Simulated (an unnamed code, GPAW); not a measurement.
# 1T-MgBr2 bilayer, AA: work function by functional and basis

Aim: the work function of both faces of 1T-MgBr2 bilayer, AA, and its spread over functionals and bases. Where a layer proves gapped, the work function hangs on where the smearing puts the Fermi level, and the band edges take its place.

Method: unnamed-code plane waves; layer without images along its normal, relaxation of atoms and in-plane cell, with D3(BJ) dispersion; PAW set soft_1, in the first sound run; inputs show where later runs differ, in GPAW 26.7.0 and the unnamed code.

Report form: the programs' logs are mostly left out.

### Step 1. Starting point

The cell holds 6 atoms: 4 Br and 2 Mg. Its edges and angles: a = 3.880 Å, b = 3.880 Å, c = 24.152 Å, α = 90.0°, β = 90.0°, γ = 120.0°. Regions: layer 1: 1T-MgBr2, 3 atoms (2 Br and 1 Mg); layer 2: 1T-MgBr2, 3 atoms (2 Br and 1 Mg). Vacuum lies along c.

### Step 2. Relaxing the atoms

Forces are removed first; all later runs use this geometry.

The input, input.yaml:

```yaml
crystal:
  lattice:
    - [3.88, 0.0, 0.0]
    - [-1.94, 3.3601785667, 0.0]
    - [0.0, 0.0, 24.1524247274]
  atoms:
    - { symbol: Br, position: [0.6666666667, 0.3333333333, 0.3312296836] }
    - { symbol: Mg, position: [0.0, 0.0, 0.3824918734] }
    - { symbol: Br, position: [0.3333333333, 0.6666666667, 0.4337540633] }
    - { symbol: Br, position: [0.6666666667, 0.3333333333, 0.5662459367] }
    - { symbol: Mg, position: [0.0, 0.0, 0.6175081266] }
    - { symbol: Br, position: [0.3333333333, 0.6666666667, 0.6687703164] }
  periodic: [true, true, false]
kpoints:
  mp_grid: { grid: [9, 9, 1] }
hamiltonian:
  xc: pbe
  dispersion: d3bj
  pseudopotentials: { kind: paw, paw: { folder: soft_1 } }
scf:
  occupations: { method: fermi_dirac, width: 0.05 }
relax:
  f_tol: 0.01
  max_steps: 90
  cell: {}
```

Started as:

```sh
dft run input.yaml --threads 4 --pin off --max-ram 8192MiB --backend cpu --events-out ev --progress --plain --runs-dir out
```

Run time: 18 s. Hardware: 4 threads of Intel Xeon Platinum 8375C at 2.90GHz (Ice Lake), shared host; peak memory 0.88 GiB.

Step by step:

```tsv
step	energy less that of the first step (eV)	largest force component (eV/Å)	volume (Å³)
1	0.0000	1.8066	522.87
2	-0.7764	0.3296	524.44
3	-0.8503	0.1476	521.09
4	-0.8707	0.1006	516.95
5	-0.8791	0.0121	508.43
6	-0.8795	0.0075	507.53
7*	-0.8793	0.0075	507.53
```

Relaxation steps marked * repeat the geometry before them on a plane-wave basis chosen anew for their cell, so energy and pressure can jump there.

The run keeps the 12 symmetry operations that it works with, so distortions that break them were not tested.

```tsv
cell as run	before	after	change
a (Å)	3.880	3.823	-1.5 %
b (Å)	3.880	3.823	-1.5 %
```

The atoms that moved most (Å, along periodic axes as changes of fractional coordinates times the final cell, across vacuum about the mean position):

```tsv
atom	dx	dy	dz	length
Br1	0.000	0.000	-0.579	0.579
Br6	0.000	0.000	0.579	0.579
Mg5	0.000	0.000	0.302	0.302
Mg2	0.000	0.000	-0.302	0.302
Br3	0.000	0.000	-0.030	0.030
Br4	0.000	0.000	0.030	0.030
```

Final coordinates:

```cif
data_structure
_symmetry_space_group_name_H-M 'P 1'
_symmetry_Int_Tables_number 1
_cell_length_a 3.8227
_cell_length_b 3.8227
_cell_length_c 40.1048
_cell_angle_alpha 90.000
_cell_angle_beta 90.000
_cell_angle_gamma 120.000
_cell_volume 507.53
loop_
_atom_site_label
_atom_site_type_symbol
_atom_site_fract_x
_atom_site_fract_y
_atom_site_fract_z
_atom_site_occupancy
Br1 Br 0.66667 0.33333 0.18504 1
Mg2 Mg 0.00000 0.00000 0.22282 1
Br3 Br 0.33333 0.66667 0.26048 1
Br4 Br 0.66667 0.33333 0.34175 1
Mg5 Mg 0.00000 0.00000 0.37942 1
Br6 Br 0.33333 0.66667 0.41719 1
```

Numbers from this step:

```yaml
free_energy: -14990.7365 eV
gap_by_band_count: 4.686 eV
symmetry_operations: 12
```

The relaxation lowered the energy of the cell by 0.879 eV.

### Step 3. The slab's potential

The work function is the vacuum plateau of the electrostatic potential less the Fermi level; a dipole layer lets the two faces have plateaus of their own.

This step: GPAW, PAW setups; slab in vacuum (GPAW 26.7.0).

The cell differs from the one that the last finished run ended in (c 40.105 → 25.311 Å).

The input, run.py:

```python
import json
import numpy as np
from ase import Atoms
from gpaw import GPAW, PW

slab = Atoms(
    ['Br', 'Mg', 'Br', 'Br', 'Mg', 'Br'],
    positions=[
        [1.91134, 1.10351, 8.00000],
        [-0.00000, 0.00000, 9.51509],
        [-0.00000, 2.20703, 11.02558],
        [1.91134, 1.10351, 14.28497],
        [0.00000, -0.00000, 15.79546],
        [-0.00000, 2.20703, 17.31055]],
    cell=[[3.82269, -0.0, -0.0], [-1.91134, 3.31054, -0.0], [-0.0, -0.0, 25.3106]],
    pbc=[True, True, False])

slab.calc = GPAW(mode=PW(400), xc='PBE', kpts={'size': (9, 9, 1), 'gamma': True},
                 occupations={'name': 'fermi-dirac', 'width': 0.05}, nbands='200%',
                 convergence={'density': 1e-05}, maxiter=200,
                 poissonsolver={'dipolelayer': 'xy'},
                 symmetry={'tolerance': 1e-3}, txt='slab.txt')
result = {}
energy = slab.get_potential_energy()
fermi = slab.calc.get_fermi_level()
v = slab.calc.get_electrostatic_potential().mean((0, 1)) - fermi
n = slab.calc.get_pseudo_density().mean((0, 1))
L = slab.cell[2, 2]
z = np.arange(len(v)) * L / len(v)
low, high = slab.positions[:, 2].min(), slab.positions[:, 2].max()
below, above = np.interp([low - 5.8, high + 5.8], z, v)
slopes = [np.interp(x, z, np.gradient(v, z)) for x in (low - 5.8, high + 5.8)]
eps = np.array([[slab.calc.get_eigenvalues(k, s) for k in range(len(slab.calc.get_ibz_k_points()))]
                for s in range(slab.calc.get_number_of_spins())]) - fermi
top, bottom = eps[eps < 0].max(), eps[eps > 0].min()
dipole = slab.get_dipole_moment()[2]
print(f'energy {energy:.4f} eV, Fermi level {fermi:.4f} eV, dipole {dipole:.5f} e A')
print(f'potential 5.8 A off the faces, from the Fermi level: lower {below:.4f} eV, upper {above:.4f} eV')
print(f'slope of the potential there: lower {slopes[0]:.5f}, upper {slopes[1]:.5f} eV/A')
print(f'nearest levels on the mesh: {top:.4f} and {bottom:.4f} eV')
print('magnetic moment', round(slab.get_magnetic_moment(), 3))
result.update(energy=energy, fermi=fermi, dipole=dipole, below=below, above=above, slopes=slopes, edges=[top, bottom],
              z=z.tolist(), v=v.tolist(), n=n.tolist(), positions=slab.positions.tolist(),
              forces=slab.get_forces(apply_constraint=False).tolist(), moments=slab.get_magnetic_moments().tolist())
json.dump(result, open('result.json', 'w'))
```

Started as:

```sh
OMP_NUM_THREADS=1 OPENBLAS_NUM_THREADS=1 python run.py
```

Numbers from this step:

| Item | Value |
| --- | --- |
| dipole along the normal | -0.001015 e·Å |
| levels nearest the Fermi level on the mesh | -2.363, 2.333 eV from the Fermi level |
| upper work function | 4.976 eV |
| lower work function | 4.962 eV |
| upper ionisation energy | 7.339 eV |

Table of electrostatic potential energy of an electron (without an applied field's), less the Fermi level, planar mean by z:

```tsv
z (Å)	electrostatic potential energy of an electron (without an applied field's), less the Fermi level, planar mean (eV)
0.0	4.97
0.5	4.96
1.0	4.96
1.5	4.96
2.0	4.96
2.5	4.96
3.0	4.96
3.5	4.96
4.0	4.96
4.5	4.96
5.0	4.96
5.5	4.95
6.0	4.89
6.5	4.59
7.0	3.09
7.5	-3.31
8.0	-12.4
8.5	-5.64
9.0	-3.35
9.5	-6.48
10.0	-3.53
10.5	-5.30
11.0	-12.4
11.5	-3.90
12.0	2.88
12.5	4.37
13.0	4.10
13.5	1.28
14.0	-8.34
14.5	-10.7
15.0	-3.36
15.5	-4.94
16.0	-5.63
16.5	-2.98
17.0	-8.99
17.5	-10.3
18.0	0.0817
18.5	3.96
19.0	4.77
19.5	4.94
20.0	4.97
20.5	4.97
21.0	4.98
21.5	4.98
22.0	4.98
22.5	4.98
23.0	4.98
23.5	4.98
24.0	4.98
24.5	4.98
25.0	4.97
```

The pseudo valence density, planar mean oscillates, so the rows of the table below give means over windows of 1 Å about each position, cut where the curve ends. Its maxima inside the range that stand out by 2 % of the span (Å: e/Å³): 8.4: 0.346, 9.5: 1.11, 10.8: 0.346, 14.6: 0.346, 15.8: 1.11, 16.9: 0.346. Its minima: 8.9: 0.240, 10.1: 0.241, 12.7: 0.0279, 15.2: 0.241, 16.5: 0.240.

Pseudo valence density, planar mean against z; means over each step:

```tsv
z (Å)	pseudo valence density, planar mean (e/Å³)
4	1.2e-5
5	2.7e-4
6	0.00675
7	0.126
8	0.320
9	0.479
10	0.503
11	0.321
12	0.136
13	0.0684
14	0.294
15	0.341
16	0.654
17	0.315
18	0.209
19	0.0187
20	7.5e-4
21	3.0e-5
```

Force by atom:

```tsv
atom	x (eV/Å)	y (eV/Å)	z (eV/Å)	size
Br1	0.0000	0.0000	-0.0816	0.0816
Mg2	0.0000	0.0000	-0.0329	0.0329
Br3	0.0000	0.0000	-0.0116	0.0116
Br4	0.0000	0.0000	0.0116	0.0116
Mg5	0.0000	0.0000	0.0329	0.0329
Br6	0.0000	0.0000	0.0816	0.0816
```

The layer is gapped, so the Fermi level lies somewhere inside the gap, set by smearing and numerics, and these work functions are no property of the material; the band edges below the vacuum level are. The potential is flat to 9.9e-6 eV/Å where it is read, so the vacuum is wide enough. The geometry is the other program's minimum (found with a dispersion term); here the largest force on a free atom is 0.082 eV/Å.

### Step 4. Self-consistent run: xc = "vdW-DF2"

The same geometry under vdW-DF2, to see how far the functional moves the levels against the vacuum (the van der Waals functionals take revPBE setups).

Changes to run.py since step 3:

```diff
@@ -17,3 +17,3 @@
 
-slab.calc = GPAW(mode=PW(400), xc='PBE', kpts={'size': (9, 9, 1), 'gamma': True},
+slab.calc = GPAW(mode=PW(400), xc='vdW-DF2', kpts={'size': (9, 9, 1), 'gamma': True},
                  occupations={'name': 'fermi-dirac', 'width': 0.05}, nbands='200%',
```

This step gave:

```
dipole along the normal                    : -0.001016 e·Å
levels nearest the Fermi level on the mesh : -1.481, 2.882 eV from the Fermi level
upper work function                        : 6.183 eV
lower work function                        : 6.169 eV
upper ionisation energy                    : 7.664 eV
```

Table of electrostatic potential energy of an electron (without an applied field's), less the Fermi level, planar mean by z:

z (Å), electrostatic potential energy of an electron (without an applied field's), less the Fermi level, planar mean (eV) and a bar from the least value:
```
      0.0        6.2 ##############################
      0.5        6.2 ##############################
      1.0        6.2 ##############################
      1.5        6.2 ##############################
      2.0        6.2 ##############################
      2.5        6.2 ##############################
      3.0        6.2 ##############################
      3.5        6.2 ##############################
      4.0        6.2 ##############################
      4.5        6.2 ##############################
      5.0        6.2 ##############################
      5.5        6.2 ##############################
      6.0        6.1 ##############################
      6.5        5.7 #############################
      7.0        4.2 ###########################
      7.5       -2.3 ################
      8.0      -11.5 
      8.5       -4.8 ###########
      9.0       -2.6 ###############
      9.5       -5.8 ##########
     10.0       -2.8 ###############
     10.5       -4.4 ############
     11.0      -11.5 
     11.5       -2.9 ###############
     12.0        3.9 ##########################
     12.5        5.5 #############################
     13.0        5.2 ############################
     13.5        2.3 #######################
     14.0       -7.4 #######
     14.5       -9.8 ###
     15.0       -2.5 ###############
     15.5       -4.2 ############
     16.0       -4.9 ###########
     16.5       -2.2 ################
     17.0       -8.1 ######
     17.5       -9.4 ####
     18.0        1.1 #####################
     18.5        5.1 ############################
     19.0        5.9 ##############################
     19.5        6.1 ##############################
     20.0        6.2 ##############################
     20.5        6.2 ##############################
     21.0        6.2 ##############################
     21.5        6.2 ##############################
     22.0        6.2 ##############################
     22.5        6.2 ##############################
     23.0        6.2 ##############################
     23.5        6.2 ##############################
     24.0        6.2 ##############################
     24.5        6.2 ##############################
     25.0        6.2 ##############################
```

The pseudo valence density, planar mean oscillates, so the rows of the table below give means over windows of 1 Å about each position, cut where the curve ends. Its maxima inside the range that stand out by 2 % of the span (Å: e/Å³): 8.4: 0.348, 9.5: 1.11, 10.8: 0.346, 14.6: 0.346, 15.8: 1.11, 16.9: 0.347. Its minima: 8.9: 0.239, 10.1: 0.240, 12.7: 0.0296, 15.2: 0.240, 16.5: 0.239.

The pseudo valence density, planar mean by z; means over each step:

```tsv
z (Å)	pseudo valence density, planar mean (e/Å³)
4	1.6e-5
5	3.3e-4
6	0.00735
7	0.126
8	0.320
9	0.478
10	0.502
11	0.322
12	0.136
13	0.0694
14	0.294
15	0.341
16	0.653
17	0.316
18	0.209
19	0.0195
20	8.9e-4
21	3.9e-5
```

Force by atom:

```tsv
atom	x (eV/Å)	y (eV/Å)	z (eV/Å)	size
Br1	0.000	0.000	-0.324	0.324
Mg2	0.000	0.000	-0.028	0.028
Br3	0.000	0.000	0.289	0.289
Br4	0.000	0.000	-0.289	0.289
Mg5	0.000	0.000	0.028	0.028
Br6	0.000	0.000	0.324	0.324
```

The highest filled level lies 1.48 eV under the Fermi level, so the ionisation energy from the upper face is 6.183 + 1.48 = 7.664 eV, against 7.339 eV in the base run.

### Step 5. Self-consistent run: xc = "RPBE"

The same geometry under RPBE, to see how far the functional moves the levels against the vacuum.

Changes to run.py since step 4:

```diff
@@ -17,3 +17,3 @@
 
-slab.calc = GPAW(mode=PW(400), xc='vdW-DF2', kpts={'size': (9, 9, 1), 'gamma': True},
+slab.calc = GPAW(mode=PW(400), xc='RPBE', kpts={'size': (9, 9, 1), 'gamma': True},
                  occupations={'name': 'fermi-dirac', 'width': 0.05}, nbands='200%',
```

This step gave:

- dipole along the normal: -0.001015 e·Å
- levels nearest the Fermi level on the mesh: -2.402, 2.494 eV from the Fermi level
- upper work function: 4.878 eV
- lower work function: 4.865 eV
- upper ionisation energy: 7.280 eV

The electrostatic potential energy of an electron (without an applied field's), less the Fermi level, planar mean oscillates, so the rows of the table below give means over windows of 1 Å about each position, cut where the curve ends. Its maxima inside the range that stand out by 2 % of the span (Å: eV): 8.9: -3.04, 10.2: -3.15, 12.7: 4.26, 15.1: -3.15, 16.5: -3.04. Its minima: 8.0: -12.6, 9.5: -6.65, 11.0: -12.6, 14.3: -12.6, 15.8: -6.64, 17.3: -12.6.

Electrostatic potential energy of an electron (without an applied field's), less the Fermi level, planar mean against z; means over each step:

```tsv
z (Å)	electrostatic potential energy of an electron (without an applied field's), less the Fermi level, planar mean (eV)
0	4.87
1	4.86
2	4.86
3	4.86
4	4.86
5	4.86
6	4.75
7	2.18
8	-9.29
9	-4.50
10	-4.58
11	-9.40
12	1.85
13	3.53
14	-7.25
15	-5.20
16	-5.11
17	-8.40
18	-1.27
19	4.57
20	4.87
21	4.88
22	4.88
23	4.88
24	4.88
25	4.88
```

The highest filled level lies 2.40 eV under the Fermi level, so the ionisation energy from the upper face is 4.878 + 2.40 = 7.280 eV, against 7.339 eV in the base run.

### Step 6. OptPBE vdW: xc = "optPBE-vdW"

The same geometry under optPBE-vdW, to see how far the functional moves the levels against the vacuum (the van der Waals functionals take revPBE setups).

Changes to run.py since step 5:

```diff
@@ -17,3 +17,3 @@
 
-slab.calc = GPAW(mode=PW(400), xc='RPBE', kpts={'size': (9, 9, 1), 'gamma': True},
+slab.calc = GPAW(mode=PW(400), xc='optPBE-vdW', kpts={'size': (9, 9, 1), 'gamma': True},
                  occupations={'name': 'fermi-dirac', 'width': 0.05}, nbands='200%',
```

Numbers from this step:

* levels nearest the Fermi level on the mesh: -2.472, 2.279 eV from the Fermi level
* upper work function: 5.080 eV
* lower work function: 5.067 eV
* upper ionisation energy: 7.552 eV

The highest filled level lies 2.47 eV under the Fermi level, so the ionisation energy from the upper face is 5.080 + 2.47 = 7.552 eV, against 7.339 eV in the base run.

### Step 7. Real-space grid: mode = "fd"

A real-space grid is a second complete basis, so it checks the plane-wave result.

Changes to run.py since step 6:

```diff
@@ -3,3 +3,3 @@
 from ase import Atoms
-from gpaw import GPAW, PW
+from gpaw import GPAW
 
@@ -17,3 +17,3 @@
 
-slab.calc = GPAW(mode=PW(400), xc='optPBE-vdW', kpts={'size': (9, 9, 1), 'gamma': True},
+slab.calc = GPAW(mode='fd', h=0.18, xc='PBE', kpts={'size': (9, 9, 1), 'gamma': True},
                  occupations={'name': 'fermi-dirac', 'width': 0.05}, nbands='200%',
```

Numbers from this step:

```yaml
dipole_along_the_normal: -9.39e-4 e·Å
levels_nearest_the_fermi_level_on_the_mesh: -2.412, 2.284 eV from the Fermi level
upper_work_function: 4.927 eV
lower_work_function: 4.913 eV
upper_ionisation_energy: 7.339 eV
```

The highest filled level lies 2.41 eV under the Fermi level, so the ionisation energy from the upper face is 4.927 + 2.41 = 7.339 eV, against 7.339 eV in the base run.

### Step 8. Atomic orbitals: mode = "lcao"

Atom-centred orbitals end a few angstrom from the surface, which tests how much the density's tail matters.

Changes to run.py since step 7:

```diff
@@ -17,4 +17,4 @@
 
-slab.calc = GPAW(mode='fd', h=0.18, xc='PBE', kpts={'size': (9, 9, 1), 'gamma': True},
-                 occupations={'name': 'fermi-dirac', 'width': 0.05}, nbands='200%',
+slab.calc = GPAW(mode='lcao', basis='dzp', h=0.18, xc='PBE', kpts={'size': (9, 9, 1), 'gamma': True},
+                 occupations={'name': 'fermi-dirac', 'width': 0.05}, nbands='120%',
                  convergence={'density': 1e-05}, maxiter=200,
```

Numbers from this step:

- levels nearest the Fermi level on the mesh: -3.264, 1.508 eV from the Fermi level
- upper work function: 4.293 eV
- lower work function: 4.279 eV
- upper ionisation energy: 7.557 eV

The electrostatic potential energy of an electron (without an applied field's), less the Fermi level, planar mean oscillates, so the rows of the table below give means over windows of 1 Å about each position, cut where the curve ends. Its maxima inside the range that stand out by 2 % of the span (Å: eV): 8.9: -4.15, 10.2: -4.21, 12.7: 3.84, 15.1: -4.20, 16.5: -4.14. Its minima: 8.0: -13.4, 9.5: -7.80, 11.0: -13.4, 14.3: -13.4, 15.8: -7.79, 17.3: -13.4.

Table of electrostatic potential energy of an electron (without an applied field's), less the Fermi level, planar mean by z; means over each step:

```tsv
z (Å)	electrostatic potential energy of an electron (without an applied field's), less the Fermi level, planar mean (eV)
0	4.28
1	4.28
2	4.28
3	4.28
4	4.28
5	4.28
6	4.21
7	1.64
8	-10.1
9	-5.59
10	-5.67
11	-10.2
12	1.33
13	3.06
14	-7.95
15	-6.23
16	-6.25
17	-9.31
18	-1.90
19	4.04
20	4.29
21	4.29
22	4.29
23	4.29
24	4.29
25	4.29
```

The highest filled level lies 3.26 eV under the Fermi level, so the ionisation energy from the upper face is 4.293 + 3.26 = 7.557 eV, against 7.339 eV in the base run.

### Step 9. Result by level

Results by setting:

```tsv
no.	run	upper ionisation energy (eV)
1	pw	7.339
2	vdW DF2	7.664
3	RPBE	7.280
4	optPBE vdW	7.552
5	fd	7.339
6	lcao	7.557
```

[end of part 1 of 2]

[Logs are printed without paths, hosts, clocks, repeated set-up lines and the standing remarks that a program may print on its own settings, such as how far it seeks lower states.]

[Hosts, paths, dates, database ids (printed as entryN), source tags and the programs' standing remarks are cut or masked in the printed files.]
